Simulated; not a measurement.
# Quasiparticle gap of SbAs (honeycomb multilayer)

How far does one-shot GW move the PBE gap of SbAs (honeycomb multilayer)?

Program: an electronic-structure code. Level of theory: PBE, then G0W0 on it, plane waves, PAW. Results are calculated unless marked as measured.

**1. The starting structure**

The cell holds 4 atoms: 2 As and 2 Sb. Its edges and angles: a = 3.860 Å, b = 3.860 Å, c = 39.900 Å, α = 90.0°, β = 90.0°, γ = 120.0°. Regions: layer 1 (AsSb-hc), 2 atoms (1 As and 1 Sb); layer 2 (AsSb-hc), 2 atoms (1 As and 1 Sb). Vacuum lies along c.

The start is a generated structure, not a measured one. In the band run's own cell and settings the largest force is 0.07 eV/Å. Spin-orbit coupling is left out unless a step names it. The Coulomb interaction is cut off across the vacuum.

**2. Relaxation**

The structure is relaxed first.

This step: DFT, PBE-D3(BJ), plane waves, PAW; PAW set soft_1.

File input.yaml:

```yaml
crystal:
  lattice:
    - [3.86, 0.0, 0.0]
    - [-1.93, 3.3428580586, 0.0]
    - [0.0, 0.0, 39.9]
  atoms:
    - { symbol: As, position: [0.3333333333, 0.6666666667, 0.4586466166] }
    - { symbol: Sb, position: [0.6666666667, 0.3333333333, 0.4205513785] }
    - { symbol: As, position: [0.6666666667, 0.3333333333, 0.5794486215] }
    - { symbol: Sb, position: [0.3333333333, 0.6666666667, 0.5413533834] }
  periodic: [true, true, false]
kpoints:
  mp_grid: { grid: [6, 6, 1] }
hamiltonian:
  xc: pbe
  dispersion: d3bj
  pseudopotentials: { kind: paw, paw: { folder: soft_1 } }
scf:
  occupations: { method: fermi_dirac, width: 0.02 }
relax:
  f_tol: 0.01
  max_steps: 100
  cell: {}
```

The run is started by

```sh
dft run input.yaml --threads 4 --pin off --max-ram 17510MiB --backend cpu --events-out ev --progress --plain --runs-dir out
```

Numbers of over 12 decimals in the logs are rounded to 6 here.

The log of the run:

```text
Engine: dft, aarch64-unknown-linux-gnu
Pseudopotentials: kind: paw
Pseudopotential: As, paw, valence charge 15, recommended cutoff 420 eV (normal), soft_1/As.paw
Pseudopotential: Sb, paw, valence charge 15, recommended cutoff 420 eV (normal), soft_1/Sb.paw
Functional definition: PBE
  parameter kappa = 0.804
  parameter beta = 0.066725
  exchange = pbe_x(kappa = kappa, mu = beta*pi^2/3)
  correlation = pbe_c(beta = beta)
Crystal: 4 atoms, lattice volume = 514.847 Å³
Basis set: ecut = 420 eV, 10129 PW (Γ), exchange–correlation on 54×54×540 points (8 copies of the dense FFT grid, shifted against one another)
Bands: 36, of which v1, the nominal top of the filled ones, is band 30 counted from 1 (29 counted from 0)
Symmetry: 6 space group operations
Space group: P3m1 (ITA 156), of the structure as read, at distance tolerance 8.0e-5 Å
k-points: 7 of 36 (time reversal used)
Non-local potential: As, projectors of the file, l = 0: 2, l = 1: 2, l = 2: 3, l = 3: 1
Non-local potential: Sb, projectors of the file, l = 0: 2, l = 1: 2, l = 2: 2, l = 3: 1
PAW form: soft (Blöchl's): semilocal exchange-correlation on the pseudo side does not see the compensation charge
PAW one-centre angular grid: As, 590 points (default); XC on 64 Gauss nodes
PAW one-centre angular grid: Sb, 590 points (default); XC on 64 Gauss nodes
Initial density: superposition of atomic densities (neutral atoms: chi_scale 0, normalization atom)
Initial wavefunctions: pseudopotential atomic-orbital guess
Functional: x = pbe(κ = 0.804, μ = 0.219515), c = pbe(β = 0.066725)
iter 1 solved again at ethr=2.65e-3 eV; its pass at ethr=3.10e-3 eV (dr2=1.59e0 eV) is discarded
SCF iter   1: F=—  HF=-22682.382569 eV  |F-HF|=—  |Δ(HF+E_count)|=         —  Δρ=1.17e-2  dr2=1.63e0  ethr=2.65e-3  ⟨swp⟩=1.1  Hψ=1794  notcnv=0
preconditioner: auto → Resta (q_TF=auto, 1.907 Å⁻¹)  ε∞=1.8  [insulator: Δε(μ)=0.613 eV  Ē_g=8.080 eV  σ=0.020 eV  W_gap=1.00  n_scr=54 (ndim 8)  ℏωp=7.3 eV  f_vac=0.735  D(μ)=0.00/eV (n_scr^D=0)  ε∞_Penn≈1.8  vacuum switching on, ρ_ref=4.7e-3 e/Å³]
SCF iter   2: F=—  HF=-22682.766735 eV  |F-HF|=—  |Δ(HF+E_count)|=   3.84e-1  Δρ=9.49e-3  dr2=1.35e1  ethr=2.65e-3  ⟨swp⟩=6.0  Hψ=560  notcnv=0  defer=5  recentre
preconditioner: auto → LDOS  [insulator: Δε(μ)=0.145 eV  Ē_g=7.947 eV  σ=0.020 eV  W_gap=0.95  n_scr=54 (ndim 8)  ℏωp=7.3 eV  f_vac=0.737  D(μ)=0.89/eV (n_scr^D=6)  ε∞_Penn≈1.8  β→1.0]
SCF iter   3: F=—  HF=-22682.257634 eV  |F-HF|=—  |Δ(HF+E_count)|=   5.09e-1  Δρ=8.30e-3  dr2=6.74e-1  ethr=2.65e-3  ⟨swp⟩=4.3  Hψ=450  notcnv=0  defer=9
SCF iter   4: F=—  HF=-22682.181463 eV  |F-HF|=—  |Δ(HF+E_count)|=   7.62e-2  Δρ=3.03e-3  dr2=7.78e-2  ethr=1.12e-3  ⟨swp⟩=3.1  Hψ=419  notcnv=0  defer=9
SCF iter   5: F=—  HF=-22682.168237 eV  |F-HF|=—  |Δ(HF+E_count)|=   1.32e-2  Δρ=6.10e-4  dr2=2.39e-2  ethr=1.30e-4  ⟨swp⟩=3.9  Hψ=400  notcnv=0  defer=9
SCF iter   6: F=—  HF=-22682.166861 eV  |F-HF|=—  |Δ(HF+E_count)|=   1.38e-3  Δρ=3.60e-4  dr2=1.08e-2  ethr=3.99e-5  ⟨swp⟩=3.6  Hψ=342  notcnv=0  defer=9
SCF iter   7: F=—  HF=-22682.165897 eV  |F-HF|=—  |Δ(HF+E_count)|=   9.64e-4  Δρ=1.38e-4  dr2=7.45e-4  ethr=1.79e-5  ⟨swp⟩=5.0  Hψ=378  notcnv=0  defer=9
SCF iter   8: F=—  HF=-22682.165830 eV  |F-HF|=—  |Δ(HF+E_count)|=   6.71e-5  Δρ=4.27e-5  dr2=8.30e-5  ethr=1.24e-6  ⟨swp⟩=2.9  Hψ=337  notcnv=0  defer=9
SCF iter   9: F=—  HF=-22682.165830 eV  |F-HF|=—  |Δ(HF+E_count)|=   1.44e-7  Δρ=1.25e-5  dr2=1.57e-6  ethr=1.38e-7  ⟨swp⟩=3.0  Hψ=350  notcnv=0  defer=9
SCF iter  10: F=-22682.165830 eV  HF=-22682.165830 eV  |F-HF|=6.15e-8  |Δ(HF+E_count)|=   1.04e-7  Δρ=3.50e-6  dr2=7.13e-8  ethr=1.67e-10  ⟨swp⟩=5.6  Hψ=1469  notcnv=0
SCF 1 converged in 10 iterations: F = -22682.165830 eV  dr2 = 7.13e-8
  greatest PAW one-centre occupation: 0.999 electrons in one spin orbital (limit 2), on the As atom at site 2 (counted from 0), in its partial waves of l = 2
relax step   1: F+E_penalty+E_count = -22682.16582996 eV  Δ(F+E_penalty+E_count) = +0.000e0 eV  max|allowed force component| = 4.882e-1 eV/Å  Δτ_max = 0.0000 Å  P = -0.446 N/m  Ω = 514.847 Å³  fix = [c, alpha, beta]  reactions: c +0.000 N/m  (10 SCF iters, dr2 threshold 1.00e-7 eV, accepted)
[...]
relax step   2: F+E_penalty+E_count = -22682.21511599 eV  Δ(F+E_penalty+E_count) = -4.929e-2 eV  max|allowed force component| = 6.793e-1 eV/Å  Δτ_max = 0.1945 Å  P = +0.330 N/m  Ω = 515.635 Å³  energy of the carried Pulay correction = -2.142e-5 eV  fix = [c, alpha, beta]  reactions: c +0.000 N/m  (8 SCF iters, dr2 threshold 4.00e-7 eV, accepted)
[...]
relax step   3: F+E_penalty+E_count = -22682.25647984 eV  Δ(F+E_penalty+E_count) = -4.136e-2 eV  max|allowed force component| = 7.726e-2 eV/Å  Δτ_max = 0.0809 Å  P = -0.499 N/m  Ω = 513.970 Å³  energy of the carried Pulay correction = +2.386e-5 eV  fix = [c, alpha, beta]  reactions: c -0.000 N/m  (8 SCF iters, dr2 threshold 4.00e-7 eV, accepted)
[...]
relax step   4: F+E_penalty+E_count = -22682.26197957 eV  Δ(F+E_penalty+E_count) = -5.500e-3 eV  max|allowed force component| = 2.136e-2 eV/Å  Δτ_max = 0.0735 Å  P = -0.531 N/m  Ω = 512.494 Å³  energy of the carried Pulay correction = +6.412e-5 eV  fix = [c, alpha, beta]  reactions: c -0.000 N/m  (7 SCF iters, dr2 threshold 3.73e-7 eV, accepted)
[...]
relax step   5: F+E_penalty+E_count = -22682.26326344 eV  Δ(F+E_penalty+E_count) = -1.284e-3 eV  max|allowed force component| = 1.467e-2 eV/Å  Δτ_max = 0.0171 Å  P = -0.373 N/m  Ω = 510.748 Å³  energy of the carried Pulay correction = +1.119e-4 eV  fix = [c, alpha, beta]  reactions: c -0.000 N/m  (6 SCF iters, dr2 threshold 2.65e-7 eV, accepted)
[...]
relax step   6: F+E_penalty+E_count = -22682.26436170 eV  Δ(F+E_penalty+E_count) = -1.098e-3 eV  max|allowed force component| = 7.243e-3 eV/Å  Δτ_max = 0.0024 Å  P = -0.033 N/m  Ω = 507.389 Å³  energy of the carried Pulay correction = +2.042e-4 eV  fix = [c, alpha, beta]  reactions: c -0.000 N/m  (6 SCF iters, dr2 threshold 1.30e-7 eV, accepted)
[...]
relax step   7: F+E_penalty+E_count = -22682.26415688 eV  Δ(F+E_penalty+E_count) = +2.048e-4 eV  max|allowed force component| = 7.138e-3 eV/Å  Δτ_max = 0.0000 Å  P = -0.034 N/m  Ω = 507.389 Å³  fix = [c, alpha, beta]  reactions: c -0.000 N/m  stress off target by 3.37e-2 N/m on what of the cell is left free  SCF on the basis re-selected at this cell (its energy is not comparable with the rows above)  (8 SCF iters)
basis re-selected at this cell: Δ(F+E_penalty+E_count) = +2.048e-4 eV, ΔP = -0.001 N/m vs the last step (what re-selecting the basis moved, of the pressure what is left beyond the Pulay correction that the steps carried, after the strain that the cell walked since its last selection, with what the two solves' SCF thresholds leave and, on support functions, any second-order correction that the steps lacked; it is no m [...]
SCF converged after 8 iterations
Free energy (F): -22682.264157 eV
Harris-Foulkes:  -22682.264157 eV  (|F-HF|=2.18e-11)
Internal energy: -22682.264157 eV  (E = F + TS)
E sigma→0 (E₀):  -22682.264157 eV
Fermi energy:    -4.457514 eV
--- Per-component energies (eV) ---
  E_band       = -1671.233553
  E_kinetic    = 517.394325
  E_local      = -180390.931027  (includes V_loc(G=0)·N_el)
  E_nonlocal   = -6.743835
  E_hartree    = 89736.609001
  E_xc         = -336.592693
  E_vxc        = -326.148147  (∫ρ·V_xc dr)
  E_paw        = -13113.701100  (= ΣΔE_a)
  E_vpaw       = -938.022952  (= ΣTr[D̂ρ^β])
  E_aug_tail   = 0.000265  (compensation charges beyond the density's cutoff)
  E_ewald      = 80912.779471
  E_disp       = -1.078564  (pairwise vdW)
  E_smearing   = -0.000000  (= −TS)
  E_closure    = 0.000000  (closes the sum)
  Σ components = -22682.264157   (vs F -22682.264157, Δ=0.00e0)
--- Forces (eV/Å), atoms counted from 1 ---
  atom   1  As    -0.00000000    -0.00000000    -0.00713799
  atom   2  Sb     0.00000000     0.00000000     0.00680665
  atom   3  As     0.00000000     0.00000000    -0.00567274
  atom   4  Sb     0.00000000    -0.00000000     0.00600406
  max |Σ_I F_I| component: 1.64e-8 eV/Å
--- 2D stress c σ (N/m, compression-positive) ---
       -0.033665      -0.000000      -0.000000
       -0.000000      -0.033665       0.000000
       -0.000000       0.000000      -0.000000
  P = ½ c Tr σ = -0.0337 N/m
--- Relaxed structure (6 steps of the walk, 6 accepted, 1 SCFs on fresh bases) ---
  F+E_penalty+E_count = -22682.26415688 eV   max|allowed force component| = 7.138e-3 eV/Å   (the final SCF, on the basis selected at the relaxed cell)
  cell:  # Å, volume = 507.3888 Å³
    - [3.831940, -2.076870071286948e-18, 0]
    - [-1.915970, 3.318557, 0]
    - [0, 0, 39.9]
  atoms:
    - { symbol: As, position: [0.333333, 0.666667, 0.451289] }
    - { symbol: Sb, position: [0.666667, 0.333333, 0.413283] }
    - { symbol: As, position: [0.666667, 0.333333, 0.586714] }
    - { symbol: Sb, position: [0.333333, 0.666667, 0.548713] }
```

The job ended after 32 s (4 threads of Arm Neoverse N1, shared host; peak memory 0.79 GiB; 2.1 min of CPU time).

The steps of the relaxation:

```
step  energy less that of the first step (eV)  largest force component (eV/Å)  volume (Å³)
   1                                   0.0000                          0.4882       514.85
   2                                  -0.0493                          0.6793       515.64
   3                                  -0.0906                          0.0773       513.97
   4                                  -0.0961                          0.0214       512.49
   5                                  -0.0974                          0.0147       510.75
   6                                  -0.0985                          0.0072       507.39
  7*                                  -0.0983                          0.0071       507.39
```

Relaxation steps marked * repeat the geometry before them on a plane-wave basis chosen anew for their cell, so energy and pressure can jump there.

The run keeps the 6 symmetry operations that it works with, so distortions that break them were not tested.

```
cell as run  before  after  change
      a (Å)   3.860  3.832  -0.7 %
      b (Å)   3.860  3.832  -0.7 %
```

The atoms that moved most (Å, along periodic axes as changes of fractional coordinates times the final cell, across vacuum about the mean position):

```
atom     dx     dy      dz  length
 Sb4  0.000  0.000   0.294   0.294
 As1  0.000  0.000  -0.294   0.294
 Sb2  0.000  0.000  -0.290   0.290
 As3  0.000  0.000   0.290   0.290
```

The relaxed structure:

```cif
data_structure
_symmetry_space_group_name_H-M 'P 1'
_symmetry_Int_Tables_number 1
_cell_length_a 3.8319
_cell_length_b 3.8319
_cell_length_c 39.9000
_cell_angle_alpha 90.000
_cell_angle_beta 90.000
_cell_angle_gamma 120.000
_cell_volume 507.39
loop_
_atom_site_label
_atom_site_type_symbol
_atom_site_fract_x
_atom_site_fract_y
_atom_site_fract_z
_atom_site_occupancy
As1 As 0.33333 0.66667 0.45129 1
Sb2 Sb 0.66667 0.33333 0.41328 1
As3 As 0.66667 0.33333 0.58671 1
Sb4 Sb 0.33333 0.66667 0.54871 1
```

**3. Bands along the symmetry lines**

Levels along a band path and on the mesh show where this functional puts the band edges.

This step: DFT, PBE, plane waves, PAW; PAW set soft_1.

The cell differs from the one that the last finished run ended in (c 39.900 → 37.000 Å).

File input.yaml:

```yaml
crystal:
  lattice:
    - [3.8319398262, 0.0, 0.0]
    - [-1.9159699131, 3.3185572352, 0.0]
    - [0.0, 0.0, 37.0]
  atoms:
    - { symbol: As, position: [0.3333333333, 0.6666666667, 0.4474723202] }
    - { symbol: Sb, position: [0.6666666667, 0.3333333333, 0.4064877876] }
    - { symbol: As, position: [0.6666666667, 0.3333333333, 0.5935122124] }
    - { symbol: Sb, position: [0.3333333333, 0.6666666667, 0.5525328029] }
  periodic: [true, true, false]
kpoints:
  mp_grid: { grid: [6, 6, 1] }
  band_path:
    path:
      - [0, 0, 0]
      - [0.5, 0, 0]
      - [0.3333333333333, 0.3333333333333, 0]
      - [0, 0, 0]
    npoints: 10
hamiltonian:
  xc: pbe
  pseudopotentials: { kind: paw, paw: { folder: soft_1 } }
scf:
  occupations: { method: fermi_dirac, width: 0.02 }
  n_extra_bands: 5
output:
  eigenvalues: true
  forces: true
  stress: true
  write_density: true
  write_potential: true
  elf: true
  volumetric_format: npy
```

The log of the run:

```text
[...]
Crystal: 4 atoms, lattice volume = 470.511 Å³
Basis set: ecut = 420 eV, 9147 PW (Γ), exchange–correlation on 54×54×500 points (8 copies of the dense FFT grid, shifted against one another)
Bands: 35, of which v1, the nominal top of the filled ones, is band 30 counted from 1 (29 counted from 0)
Symmetry: 6 space group operations
[...]
k-points: 7 of 36 (time reversal used)
[...]
SCF iter  12: F=-22681.185596 eV  HF=-22681.185596 eV  |F-HF|=2.98e-8  |Δ(HF+E_count)|=   1.38e-8  Δρ=9.53e-7  dr2=3.85e-8  ethr=1.67e-10  ⟨swp⟩=10.4  Hψ=1944  notcnv=0
SCF 1 converged in 12 iterations: F = -22681.185596 eV  dr2 = 3.85e-8
[...]
NSCF: frozen V_eff on 31 k-points
WARN: The output density's exchange-correlation potential varies sharply where the density is thin. Do not read a vacuum level from v_tot or v_xc, or from such a field of the output density. On a cell that repeats whose density bears no net charge and no dipole along the vacuum's axis use v_es (v_loc + v_h of the components); under efield.dipole_correction with no amplitude use v_es + v_field, which holds any externa [...]
SCF converged after 12 iterations
Free energy (F): -22681.185596 eV
[...]
Internal energy: -22681.185596 eV  (E = F + TS)
E sigma→0 (E₀):  -22681.185596 eV
Fermi energy:    -4.457543 eV
[...]
--- Forces (eV/Å), atoms counted from 1 ---
  atom   1  As     0.00000000     0.00000000    -0.05420132
  atom   2  Sb     0.00000000     0.00000000    -0.06444067
  atom   3  As     0.00000000     0.00000000     0.04887506
  atom   4  Sb     0.00000000     0.00000000     0.06979655
  max |Σ_I F_I| component: 2.96e-5 eV/Å
--- 2D stress c σ (N/m, compression-positive) ---
        1.392751      -0.000000       0.000000
       -0.000000       1.392751       0.000000
        0.000000       0.000000       0.000000
  P = ½ c Tr σ = 1.3928 N/m
--- Band table (eV; the first three rows and the last of 7) ---
  k-point 0: bands = [... 26 lower, -5.1840, -5.1628, -4.9727, -4.9727, -3.4259, -2.9186, -1.8656, -1.8656, ... 1 higher]
  k-point 1: bands = [... 26 lower, -6.1036, -5.7684, -5.5582, -5.0550, -3.1268, -2.7901, -1.5740 (-1.5740°), -1.3855, ... 1 higher]
  k-point 2: bands = [... 26 lower, -6.5629, -6.3537, -6.2529, -5.6006, -3.9214, -3.3262, -1.9004, -1.2489, ... 1 higher]
  k-point 6: bands = [... 26 lower, -7.5005, -7.1108, -6.9029, -6.5620, -3.7079, -3.1988, -1.6622, -1.5319, ... 1 higher]
  ° read free of the cell's end (the report's vacuum.weakly_bound_levels)
```

Wall time 17 s (4 threads); peak memory 0.88 GiB.

This step gave:

```
filled bands                    : 30
gap                             : 1.051 eV
valence top at                  : Γ
conduction bottom at            : k = (0.000, 0.333, 0.000)
least direct gap                : 1.477 eV
cell height                     : 37 Å
thickness between outer atoms   : 6.920 Å
ionisation potential (top face) : 5.245 eV
electron affinity (top face)    : 4.193 eV
```

Over mesh and path the gap is 1.051 eV, from k = Γ to k = (0.000, 0.333, 0.000). The least direct gap found is 1.477 eV, at k = (0.250, 0.000, 0.000). The program's warnings for this run: xc potential rough in thin density.

The electronic bands at the labelled points (eV, zero at the top of the highest nominally filled band):

```
  point  band 27  band 28  band 29  band 30  band 31  band 32  band 33  band 34
      Γ    -0.21    -0.19     0.00     0.00     1.55     2.05     3.11     3.11
halfway    -1.23    -1.08    -1.02    -0.21     1.27     1.73     3.53     3.79
      M    -1.94    -1.90    -1.69    -1.40     1.45     1.77     2.35     3.22
halfway    -2.63    -2.26    -1.89    -1.38     1.79     2.32     3.01     3.22
      K    -2.53    -2.14    -1.93    -1.59     1.26     1.77     3.31     3.44
halfway    -2.23    -2.02    -1.03    -0.20     2.09     2.56     3.00     3.22
      Γ    -0.21    -0.19     0.00     0.00     1.55     2.05     3.11     3.11
```

Electrostatic potential energy in the ca plane at fractional y = 0.333, with atoms of Sb and As within 0.2 Å of it. With pseudopotentials it is smooth inside the atoms' cores, unlike the true potential.

Values in eV, 6 rows by 16 columns, each cell a mean:
```
  0   0   0   0   0  -1  -8 -27 -11  -2  -1  -1  -3  -8 -16  -5
  0   0   0   0   0  -1 -18 -39 -23  -2   0  -1  -2 -13  -4 -11
  0   0   0   0   0  -1 -16 -39 -20  -2  -1  -1  -2 -13  -9 -10
  0   0   0   0   0  -1  -5 -18  -8  -3  -1  -1  -5  -7 -12  -3
  0   0   0   0   0  -1  -2  -3  -6  -6  -1  -2  -9  -8  -2  -1
  0   0   0   0   0  -1  -2  -5  -6  -5  -1  -2  -8  -7  -3  -1
```
Columns run along c (16.0 Å, from fractional 0.21 to 0.64 of the cell; values clipped at the 3rd and 97th percentile), rows up along a (3.8 Å). Atoms in or near the plane, at fractional coordinates: Sb at (0.41, 0.67), As at (0.59, 0.67).

Valence density in the ca plane at fractional y = 0.333, with atoms of Sb and As within 0.2 Å of it. It is the smooth field of the valence electrons, not physical close to the nuclei.

Ten steps, logarithmic in the rise over the least value, from '0' (0 e/Å³) to '9' (28 e/Å³), each cell a mean:
```
00000000000000000011221110000000000111121100
00000000000000000124553110000000000012354210
00000000000000000136874210000000000012698420
00000000000000000136875210000000000012699420
00000000000000000124653110000000000012365210
00000000000000000012221110000000000111222100
00000000000000000001111111000000001111111000
00000000000000000000001111100000011111000000
00000000000000000000001111100000011111000000
00000000000000000000111111000000001111110000
```
Columns run along c (16.0 Å, from fractional 0.21 to 0.64 of the cell), rows up along a (3.8 Å). Atoms in or near the plane, at fractional coordinates: Sb at (0.41, 0.67), As at (0.59, 0.67).

[end of part 1 of 2]

[Paths, hosts, dates, memory and timing lines, banners, echoed tables and standing remarks are left out of the program output.]

[Logs are printed without paths, hosts, clocks, repeated set-up lines and the standing remarks that a program may print on its own settings, such as how far it seeks lower states.]

[Runs of the session that timed out or met a known fault of the program may be left out.]

[Cells called generated may have been cut or substituted from an entry of the Crystallography Open Database or the Materials Project.]

[Hosts, paths, dates, database ids (printed as entryN), source tags and the programs' standing remarks are cut or masked in the printed files.]
